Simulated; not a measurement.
# HfGe2As4 monolayer in a perpendicular field, part 3 of 4

Aim: how the HfGe2As4 monolayer screens a field along its normal, and what the field does to its bands. A positive field points along +c.

Plane-wave DFT, PBE-D3(BJ), built-in PAW (the session's first sound run).

So far. Step 8 (Atoms held, field 0.3 V/Å): The dipole is 0.258 e·Å.

### Step 9. Response, atoms held

This step: plane-wave DFT, PBE-D3(BJ), built-in PAW; response to a field along the normal, atoms held.

The dipoles give the slope, and the difference of two potentials shows where the field is screened.

Numbers from this step:

```
equivalent conductor thickness p/(ε₀AE) : 12.33 Å
distance between the outer atoms        : 10.16 Å
```

Table of dipole of the cell by applied field:

```
applied field (V/Å)  dipole of the cell (e·Å)
             -0.050                   -0.0430
              0.000                   -3.0e-6
              0.050                    0.0430
              0.100                    0.0860
              0.200                     0.172
              0.300                     0.258
```

Local field over the applied field, running mean. From the potentials at -0.05 and 0.05 V/Å; running mean over 2.5 Å. Local field over applied field against z:

z (Å), local field over applied field and a bar:
```
      4.5      0.998 ##############################
      5.0      0.993 ##############################
      5.5      0.981 #############################
      6.0      0.952 #############################
      6.5      0.885 ###########################
      7.0      0.763 #######################
      7.5      0.598 ##################
      8.0      0.419 ############
      8.5      0.247 #######
      9.0      0.114 ###
      9.5      0.054 #
     10.0      0.042 #
     10.5      0.043 #
     11.0      0.054 #
     11.5      0.059 #
     12.0      0.038 #
     12.5      0.023 
     13.0      0.028 
     13.5      0.027 
     14.0      0.019 
     14.5      0.024 
     15.0      0.030 
     15.5      0.024 
     16.0      0.030 
     16.5      0.054 #
     17.0      0.058 #
     17.5      0.045 #
     18.0      0.041 #
     18.5      0.048 #
     19.0      0.087 ##
     19.5      0.198 #####
     20.0      0.363 ###########
     20.5      0.541 ################
     21.0      0.713 #####################
     21.5      0.853 ##########################
     22.0      0.936 ############################
     22.5      0.975 #############################
     23.0      0.991 ##############################
     23.5      0.997 ##############################
     24.0      0.999 ##############################
```

Electrons, planar mean, per unit field. Table of induced electron density by z:

| z (Å) | induced electron density (e/Å³ per V/Å) |
| --- | --- |
| 4.5 | 9.9e-6 |
| 5.0 | 3.0e-5 |
| 5.5 | 8.7e-5 |
| 6.0 | 2.4e-4 |
| 6.5 | 6.1e-4 |
| 7.0 | 0.00141 |
| 7.5 | 0.00275 |
| 8.0 | 0.00340 |
| 8.5 | 0.00151 |
| 9.0 | 8.0e-4 |
| 9.5 | 5.6e-4 |
| 10.0 | -7.3e-4 |
| 10.5 | -8.8e-4 |
| 11.0 | 5.7e-4 |
| 11.5 | 2.6e-4 |
| 12.0 | -1.0e-4 |
| 12.5 | 6.9e-4 |
| 13.0 | 2.1e-4 |
| 13.5 | -0.00109 |
| 14.0 | -1.8e-4 |
| 14.5 | 1.0e-3 |
| 15.0 | 2.6e-4 |
| 15.5 | -6.4e-4 |
| 16.0 | -2.1e-4 |
| 16.5 | -6.5e-6 |
| 17.0 | -6.2e-4 |
| 17.5 | 3.3e-4 |
| 18.0 | 0.00115 |
| 18.5 | -3.0e-4 |
| 19.0 | -6.8e-4 |
| 19.5 | -0.00106 |
| 20.0 | -0.00303 |
| 20.5 | -0.00315 |
| 21.0 | -0.00180 |
| 21.5 | -8.0e-4 |
| 22.0 | -3.2e-4 |
| 22.5 | -1.2e-4 |
| 23.0 | -4.2e-5 |
| 23.5 | -1.4e-5 |
| 24.0 | -4.6e-6 |

By hand: between -0.05 and 0.05 V/Å the dipole changes by 0.08596 e·Å, a slope of 0.8596 e·Å²/V. A perfect conductor of thickness t has p = ε₀AEt, so t = 180.95 × 0.8596 / 12.617 = 12.33 Å (e/ε₀ = 180.95 V·Å, A in Å²).

The induced dipole is that of a conductor 12.33 Å thick.

### Step 10. Same geometry, cutoff 420 eV, functional LDA

This step: plane-wave DFT, LDA, built-in PAW.

The geometry is kept and the functional is LDA; other changes against the main runs: SCF threshold 1.0e-10 → 1.0e-09 eV, k-mesh 12×12×1 → 6×6×1 and no dispersion term, which doesn't act on the electrons.

input.yaml

```yaml
crystal:
  lattice:
    - [3.8169297711, 0.0, 0.0]
    - [-1.9084648855, 3.3055581462, 0.0]
    - [0.0, 0.0, 28.158875559]
  atoms:
    - { symbol: As, position: [0.0, 0.0, 0.3196150351] }
    - { symbol: Ge, position: [0.3333333333, 0.6666666667, 0.3595841945] }
    - { symbol: As, position: [0.3333333333, 0.6666666667, 0.4456582504] }
    - { symbol: Hf, position: [0.0, 0.0, 0.5] }
    - { symbol: As, position: [0.3333333333, 0.6666666667, 0.5543417496] }
    - { symbol: Ge, position: [0.3333333333, 0.6666666667, 0.6404158055] }
    - { symbol: As, position: [0.0, 0.0, 0.6803849649] }
kpoints:
  mp_grid: { grid: [6, 6, 1] }
hamiltonian:
  xc: lda
scf:
  occupations: { method: fermi_dirac, width: 0.02585 }
  convergence: { dr2_threshold: 1.0e-09 }
efield:
  axis: 3
  dipole_correction: true
  ramp_position: 0.9606
  ramp_width: 0.0788
  amplitude: 0.1
output:
  write_potential: true
  write_density: true
  volumetric_format: npy
```

Command:

```
dft run input.yaml --threads 4 --pin off --max-ram 6144MiB --backend cpu --events-out ev --progress --plain --runs-dir out
```

Numbers of over 12 decimals in the logs are rounded to 6 here.

Output:

```text
[...]
Crystal: 7 atoms, lattice volume = 355.283 Å³
Basis set: ecut = 420 eV, 6923 PW (Γ)
Bands: 69, of which v1, the nominal top of the filled ones, is band 57 counted from 1 (56 counted from 0)
Symmetry: 6 space group operations
k-points: 7 of 36 (time reversal used)
[...]
SCF iter   1: F=—  HF=-43004.947244 eV  |F-HF|=—  |Δ(HF+E_count)|=         —  Δρ=2.45e-2  dr2=4.22e0  ethr=3.10e-3  p=0.087 e·Å  D=4.46e-2 V/Å  ΔV_dip=-1.25 eV  dr2_dipole=1.10e-4  V_vac-E_F(+/−)=7.35/6.08 eV  ⟨swp⟩=6.7  Hψ=1740  notcnv=0  defer=7
[...]
SCF iter  11: F=-43003.944632 eV  HF=-43003.944632 eV  |F-HF|=5.75e-10  |Δ(HF+E_count)|=   3.44e-9  Δρ=4.38e-7  dr2=6.11e-10  ethr=1.00e-12  p=0.086 e·Å  D=4.39e-2 V/Å  ΔV_dip=-1.24 eV  dr2_dipole=2.22e-13  V_vac-E_F(+/−)=5.92/4.63 eV  ⟨swp⟩=11.4  Hψ=1919  notcnv=0
SCF 1 converged in 11 iterations: F = -43003.944632 eV  dr2 = 6.11e-10
[...]
SCF converged after 11 iterations
Free energy (F): -43003.944632 eV
[...]
Internal energy: -43003.941826 eV  (E = F + TS)
E sigma→0 (E₀):  -43003.943229 eV
Entropy (-TS):   -0.002807 eV (-0.401 meV/atom)
Fermi energy:    1.470510 eV
Dipole field:    D = 0.043905 V/Å  (p = 0.086204 e·Å, saw-weighted, corrected)
Work function:   not extracted (applied field tilts the vacuum); planar V_es + V_field profile in the machine report
[...]
--- Band table (eV; the first three rows and the last of 7) ---
  k-point 0: bands = [... 53 lower, 0.9845, 0.9845, 1.6570, 1.6570, 2.1217, 2.5782, 3.2012, 4.6653, ... 8 higher]
  k-point 1: bands = [... 53 lower, 0.6530, 0.7071, 1.0259, 1.2244, 2.3825, 3.5161, 3.5520, 4.5356, ... 8 higher]
  k-point 2: bands = [... 53 lower, -0.2496, 0.4656, 0.5840, 1.0284, 1.7761, 2.8448, 3.0379, 4.1325, ... 8 higher]
  k-point 6: bands = [... 53 lower, -0.9494, -0.6501, 0.1142, 0.9739, 2.8815, 2.9530, 3.7647, 4.1203, ... 8 higher]
```

It took 4.6 s on 4 threads of Intel Xeon Platinum 8488C (Sapphire Rapids), shared host; peak memory 0.91 GiB.

This step gave:

```
energy at zero smearing : -43003.9432 eV
dipole along the normal : 0.08620 e·Å
```

The dipole is 0.0862 e·Å.

### Step 11. Same geometry, cutoff 420 eV, functional LDA (run 2)

The same run in the opposite field.

Edit input.yaml of step 10 so:

```diff
@@ -25,3 +25,3 @@
   ramp_width: 0.0788
-  amplitude: 0.1
+  amplitude: -0.1
 output:
```

Output:

```text
[...]
Crystal: 7 atoms, lattice volume = 355.283 Å³
Basis set: ecut = 420 eV, 6923 PW (Γ)
Bands: 69, of which v1, the nominal top of the filled ones, is band 57 counted from 1 (56 counted from 0)
Symmetry: 6 space group operations
k-points: 7 of 36 (time reversal used)
[...]
k-point 0: bands = [... 53 lower, 0.9845, 0.9845, 1.6570, 1.6570, 2.1217, 2.5782, 3.2012, 4.6653, ... 8 higher]
  k-point 1: bands = [... 53 lower, 0.6530, 0.7071, 1.0259, 1.2244, 2.3825, 3.5161, 3.5520, 4.5356, ... 8 higher]
  k-point 2: bands = [... 53 lower, -0.2496, 0.4656, 0.5840, 1.0284, 1.7761, 2.8448, 3.0379, 4.1325, ... 8 higher]
  k-point 6: bands = [... 53 lower, -0.9494, -0.6501, 0.1142, 0.9739, 2.8815, 2.9530, 3.7647, 4.1203, ... 8 higher]
[key lines of the parts left out:]
SCF converged after 11 iterations
Free energy (F): -43003.944632 eV
Fermi energy:    1.470510 eV
Dipole field:    D = -0.043905 V/Å  (p = -0.086204 e·Å, saw-weighted, corrected)
```

Wall time 4.8 s (4 threads); peak memory 0.9 GiB.

The dipole is -0.0862 e·Å.

### Step 12. Response at this level

This step: plane-wave DFT, LDA, built-in PAW; response to a field along the normal, atoms held.

The two signs of the field give the slope at this level.

This step gave:

* equivalent conductor thickness p/(ε₀AE): 12.36 Å

The induced dipole is that of a conductor 12.36 Å thick.

### Step 13. Same geometry, cutoff 420 eV, functional PBE

This step: plane-wave DFT, PBE, built-in PAW.

The geometry is kept and the functional is PBE; other changes against the main runs: SCF threshold 1.0e-10 → 1.0e-09 eV, k-mesh 12×12×1 → 6×6×1 and no dispersion term, which doesn't act on the electrons.

Edit input.yaml of step 11 so:

```diff
@@ -16,3 +16,3 @@
 hamiltonian:
-  xc: lda
+  xc: pbe
 scf:
@@ -25,3 +25,3 @@
   ramp_width: 0.0788
-  amplitude: -0.1
+  amplitude: 0.1
 output:
```

Output:

```text
[...]
Crystal: 7 atoms, lattice volume = 355.283 Å³
Basis set: ecut = 420 eV, 6923 PW (Γ)
Bands: 69, of which v1, the nominal top of the filled ones, is band 57 counted from 1 (56 counted from 0)
Symmetry: 6 space group operations
k-points: 7 of 36 (time reversal used)
[...]
k-point 0: bands = [... 53 lower, 1.2409, 1.2409, 1.9168, 1.9168, 2.4806, 2.9821, 3.5720, 4.9552, ... 8 higher]
  k-point 1: bands = [... 53 lower, 0.9137, 0.9688, 1.2764, 1.4828, 2.7104, 3.8695, 3.9068, 4.8709, ... 8 higher]
  k-point 2: bands = [... 53 lower, 0.0037, 0.7246, 0.8401, 1.2724, 2.1086, 3.1936, 3.3893, 4.4726, ... 8 higher]
  k-point 6: bands = [... 53 lower, -0.6906, -0.3945, 0.3689, 1.2099, 3.2214, 3.2860, 4.1408, 4.4601, ... 8 higher]
[key lines of the parts left out:]
SCF converged after 12 iterations
Free energy (F): -43737.237322 eV
Fermi energy:    1.802196 eV
Dipole field:    D = 0.043864 V/Å  (p = 0.086123 e·Å, saw-weighted, corrected)
```

Run time: 5.5 s. Hardware: 4 threads; peak memory 0.92 GiB.

The dipole is 0.0861 e·Å.

### Step 14. Same geometry, cutoff 420 eV, functional PBE (run 2)

The same run in the opposite field.

Edit input.yaml of step 13 so:

```diff
@@ -25,3 +25,3 @@
   ramp_width: 0.0788
-  amplitude: 0.1
+  amplitude: -0.1
 output:
```

Output:

```text
[...]
Crystal: 7 atoms, lattice volume = 355.283 Å³
Basis set: ecut = 420 eV, 6923 PW (Γ)
Bands: 69, of which v1, the nominal top of the filled ones, is band 57 counted from 1 (56 counted from 0)
Symmetry: 6 space group operations
k-points: 7 of 36 (time reversal used)
[...]
k-point 0: bands = [... 53 lower, 1.2409, 1.2409, 1.9168, 1.9168, 2.4806, 2.9821, 3.5720, 4.9552, ... 8 higher]
  k-point 1: bands = [... 53 lower, 0.9137, 0.9688, 1.2764, 1.4828, 2.7104, 3.8695, 3.9068, 4.8709, ... 8 higher]
  k-point 2: bands = [... 53 lower, 0.0037, 0.7246, 0.8401, 1.2724, 2.1086, 3.1936, 3.3893, 4.4726, ... 8 higher]
  k-point 6: bands = [... 53 lower, -0.6906, -0.3945, 0.3689, 1.2099, 3.2214, 3.2860, 4.1408, 4.4601, ... 8 higher]
[key lines of the parts left out:]
SCF converged after 12 iterations
Free energy (F): -43737.237322 eV
Fermi energy:    1.802196 eV
Dipole field:    D = -0.043864 V/Å  (p = -0.086123 e·Å, saw-weighted, corrected)
```

The job ended after 5.3 s (4 threads; peak memory 0.91 GiB; 20 s of CPU time).

The dipole is -0.0861 e·Å.

### Step 15. Response at this level

This step: plane-wave DFT, PBE, built-in PAW; response to a field along the normal, atoms held.

The induced dipole is that of a conductor 12.35 Å thick.

### Step 16. Same geometry, cutoff 500 eV, functional r2SCAN

This step: plane-wave DFT, r2SCAN, built-in PAW.

The geometry is kept and the functional is r2SCAN; other changes against the main runs: SCF threshold 1.0e-10 → 1.0e-09 eV, cutoff 420 → 500, k-mesh 12×12×1 → 6×6×1 and no dispersion term, which doesn't act on the electrons.

Edit input.yaml of step 14 so:

```diff
@@ -16,3 +16,3 @@
 hamiltonian:
-  xc: pbe
+  xc: r2scan
 scf:
@@ -25,3 +25,3 @@
   ramp_width: 0.0788
-  amplitude: -0.1
+  amplitude: 0.1
 output:
```

Output:

```text
[...]
Crystal: 7 atoms, lattice volume = 355.283 Å³
Basis set: ecut = 500 eV, 8929 PW (Γ), exchange–correlation on 120×120×864 points (64 copies of the dense FFT grid, shifted against one another)
Bands: 69, of which v1, the nominal top of the filled ones, is band 57 counted from 1 (56 counted from 0)
Symmetry: 6 space group operations
k-points: 7 of 36 (time reversal used)
[...]
k-point 0: bands = [... 53 lower, 0.9790, 0.9790, 1.6559, 1.6559, 2.5352, 3.1302, 3.7027, 4.9252, ... 8 higher]
  k-point 1: bands = [... 53 lower, 0.6454, 0.6986, 1.0057, 1.2046, 2.7334, 3.9406, 3.9893, 4.9743, ... 8 higher]
  k-point 2: bands = [... 53 lower, -0.2961, 0.4433, 0.5334, 0.9832, 2.1347, 3.2466, 3.4377, 4.5670, ... 8 higher]
  k-point 6: bands = [... 53 lower, -1.0227, -0.7024, 0.0853, 0.9330, 3.2522, 3.3046, 4.3048, 4.4788, ... 8 higher]
[key lines of the parts left out:]
SCF converged after 12 iterations
Free energy (F): -43799.055603 eV
Fermi energy:    1.720098 eV
Dipole field:    D = 0.043338 V/Å  (p = 0.085090 e·Å, saw-weighted, corrected)
```

Elapsed: 11 s, on 4 threads; peak memory 1.7 GiB; 40 s of CPU time.

The dipole is 0.0851 e·Å.

### Step 17. Same geometry, cutoff 500 eV, functional r2SCAN (run 2)

The same run in the opposite field.

Edit input.yaml of step 16 so:

```diff
@@ -25,3 +25,3 @@
   ramp_width: 0.0788
-  amplitude: 0.1
+  amplitude: -0.1
 output:
```

Output:

```text
[...]
Crystal: 7 atoms, lattice volume = 355.283 Å³
Basis set: ecut = 500 eV, 8929 PW (Γ), exchange–correlation on 120×120×864 points (64 copies of the dense FFT grid, shifted against one another)
Bands: 69, of which v1, the nominal top of the filled ones, is band 57 counted from 1 (56 counted from 0)
Symmetry: 6 space group operations
k-points: 7 of 36 (time reversal used)
[...]
k-point 0: bands = [... 53 lower, 0.9790, 0.9790, 1.6559, 1.6559, 2.5352, 3.1302, 3.7027, 4.9252, ... 8 higher]
  k-point 1: bands = [... 53 lower, 0.6454, 0.6986, 1.0057, 1.2046, 2.7334, 3.9406, 3.9893, 4.9743, ... 8 higher]
  k-point 2: bands = [... 53 lower, -0.2961, 0.4433, 0.5334, 0.9832, 2.1347, 3.2466, 3.4377, 4.5670, ... 8 higher]
  k-point 6: bands = [... 53 lower, -1.0227, -0.7024, 0.0853, 0.9330, 3.2522, 3.3046, 4.3048, 4.4788, ... 8 higher]
[key lines of the parts left out:]
SCF converged after 12 iterations
Free energy (F): -43799.055603 eV
Fermi energy:    1.720098 eV
Dipole field:    D = -0.043338 V/Å  (p = -0.085090 e·Å, saw-weighted, corrected)
```

The job ended after 10 s (4 threads; peak memory 1.7 GiB).

The dipole is -0.0851 e·Å.

### Step 18. Response at this level

This step: plane-wave DFT, r2SCAN, built-in PAW; response to a field along the normal, atoms held.

The induced dipole is that of a conductor 12.20 Å thick.

### Step 19. Same geometry, cutoff 420 eV, functional HSE06

This step: plane-wave DFT, HSE06, built-in PAW.

The geometry is kept and the functional is HSE06; other changes against the main runs: SCF threshold 1.0e-10 → 1.0e-09 eV, k-mesh 12×12×1 → 6×6×1 and no dispersion term, which doesn't act on the electrons.

Edit input.yaml of step 17 so:

```diff
@@ -16,3 +16,3 @@
 hamiltonian:
-  xc: r2scan
+  xc: hse06
 scf:
@@ -25,3 +25,3 @@
   ramp_width: 0.0788
-  amplitude: -0.1
+  amplitude: 0.1
 output:
```

Output:

```text
[...]
Crystal: 7 atoms, lattice volume = 355.283 Å³
Basis set: ecut = 420 eV, 6923 PW (Γ)
Bands: 69, of which v1, the nominal top of the filled ones, is band 57 counted from 1 (56 counted from 0)
Symmetry: 6 space group operations
k-points: 7 of 36 (time reversal used)
[...]
k-point 1: bands = [... 53 lower, 0.4363, 0.4902, 0.7993, 1.0084, 2.9379, 4.1700, 4.2262, 5.2533, ... 1 higher]
  k-point 2: bands = [... 53 lower, -0.6055, 0.2328, 0.2776, 0.7601, 2.2867, 3.4355, 3.6259, 4.8156, ... 1 higher]
  k-point 6: bands = [... 53 lower, -1.2791, -1.0567, -0.1797, 0.6824, 3.5144, 3.5420, 4.6391, 4.6893, ... 1 higher]
  guard bands above this table: 7 of the run's 69 bands. The solve was not asked for them (output.publish_guard_bands: true or output.eigenvalues: true publishes all)
[key lines of the parts left out:]
Free energy (F): -43744.149941 eV
Fermi energy:    1.706782 eV
Dipole field:    D = 0.043265 V/Å  (p = 0.084947 e·Å, saw-weighted, corrected)
```

It took 77 s on 4 threads; peak memory 5.5 GiB; 4.7 min of CPU time.

The dipole is 0.0849 e·Å.

### Step 20. Same geometry, cutoff 420 eV, functional HSE06 (run 2)

The same run in the opposite field.

Edit input.yaml of step 19 so:

```diff
@@ -25,3 +25,3 @@
   ramp_width: 0.0788
-  amplitude: 0.1
+  amplitude: -0.1
 output:
```

Output:

```text
[...]
Crystal: 7 atoms, lattice volume = 355.283 Å³
Basis set: ecut = 420 eV, 6923 PW (Γ)
Bands: 69, of which v1, the nominal top of the filled ones, is band 57 counted from 1 (56 counted from 0)
Symmetry: 6 space group operations
k-points: 7 of 36 (time reversal used)
[...]
--- Band table (eV; the first three rows and the last of 7) ---
  k-point 0: bands = [... 53 lower, 0.8096, 0.8096, 1.4975, 1.4975, 2.6959, 3.3226, 3.9493, 5.2645, ... 1 higher]
  k-point 1: bands = [... 53 lower, 0.4363, 0.4902, 0.7993, 1.0084, 2.9379, 4.1700, 4.2262, 5.2533, ... 1 higher]
  k-point 2: bands = [... 53 lower, -0.6055, 0.2328, 0.2776, 0.7601, 2.2867, 3.4354, 3.6259, 4.8156, ... 1 higher]
  k-point 6: bands = [... 53 lower, -1.2791, -1.0567, -0.1797, 0.6824, 3.5144, 3.5420, 4.6391, 4.6893, ... 1 higher]
[...]
[key lines of the parts left out:]
Free energy (F): -43744.149941 eV
Fermi energy:    1.706777 eV
Dipole field:    D = -0.043265 V/Å  (p = -0.084948 e·Å, saw-weighted, corrected)
```

It took 73 s on 4 threads; peak memory 5.5 GiB.

The dipole is -0.0849 e·Å.

### Step 21. Comparing the runs

Times are for 4 threads of Intel Xeon Platinum 8488C (Sapphire Rapids), shared host. The series side by side:

```
no.  functional     field  dipole along the normal (e·Å)   time  memory (GiB)
  1         lda   0.1 V/Å                        0.08620  4.6 s          0.91
  2         lda  -0.1 V/Å                       -0.08620  4.8 s          0.90
  3         pbe   0.1 V/Å                        0.08612  5.5 s          0.92
  4         pbe  -0.1 V/Å                       -0.08612  5.3 s          0.91
  5      r2scan   0.1 V/Å                        0.08509   11 s           1.7
  6      r2scan  -0.1 V/Å                       -0.08509   10 s           1.7
  7       hse06   0.1 V/Å                        0.08495   77 s           5.5
  8       hse06  -0.1 V/Å                       -0.08495   73 s           5.5
```

### Step 22. Response at this level

This step: plane-wave DFT, HSE06, built-in PAW; response to a field along the normal, atoms held.

The induced dipole is that of a conductor 12.18 Å thick.

(Continued in part 4 of 4.)

[Logs are printed without paths, hosts, clocks, repeated set-up lines and the standing remarks that a program may print on its own settings, such as how far it seeks lower states.]

[Hosts, paths, dates, database ids (printed as entryN), source tags and the programs' standing remarks are cut or masked in the printed files.]

[Maps of the electrostatic potential energy from the program leave out the sawtooth potential of an applied field or a dipole correction, so their vacuum need not be flat; planar profiles and work functions include it.]
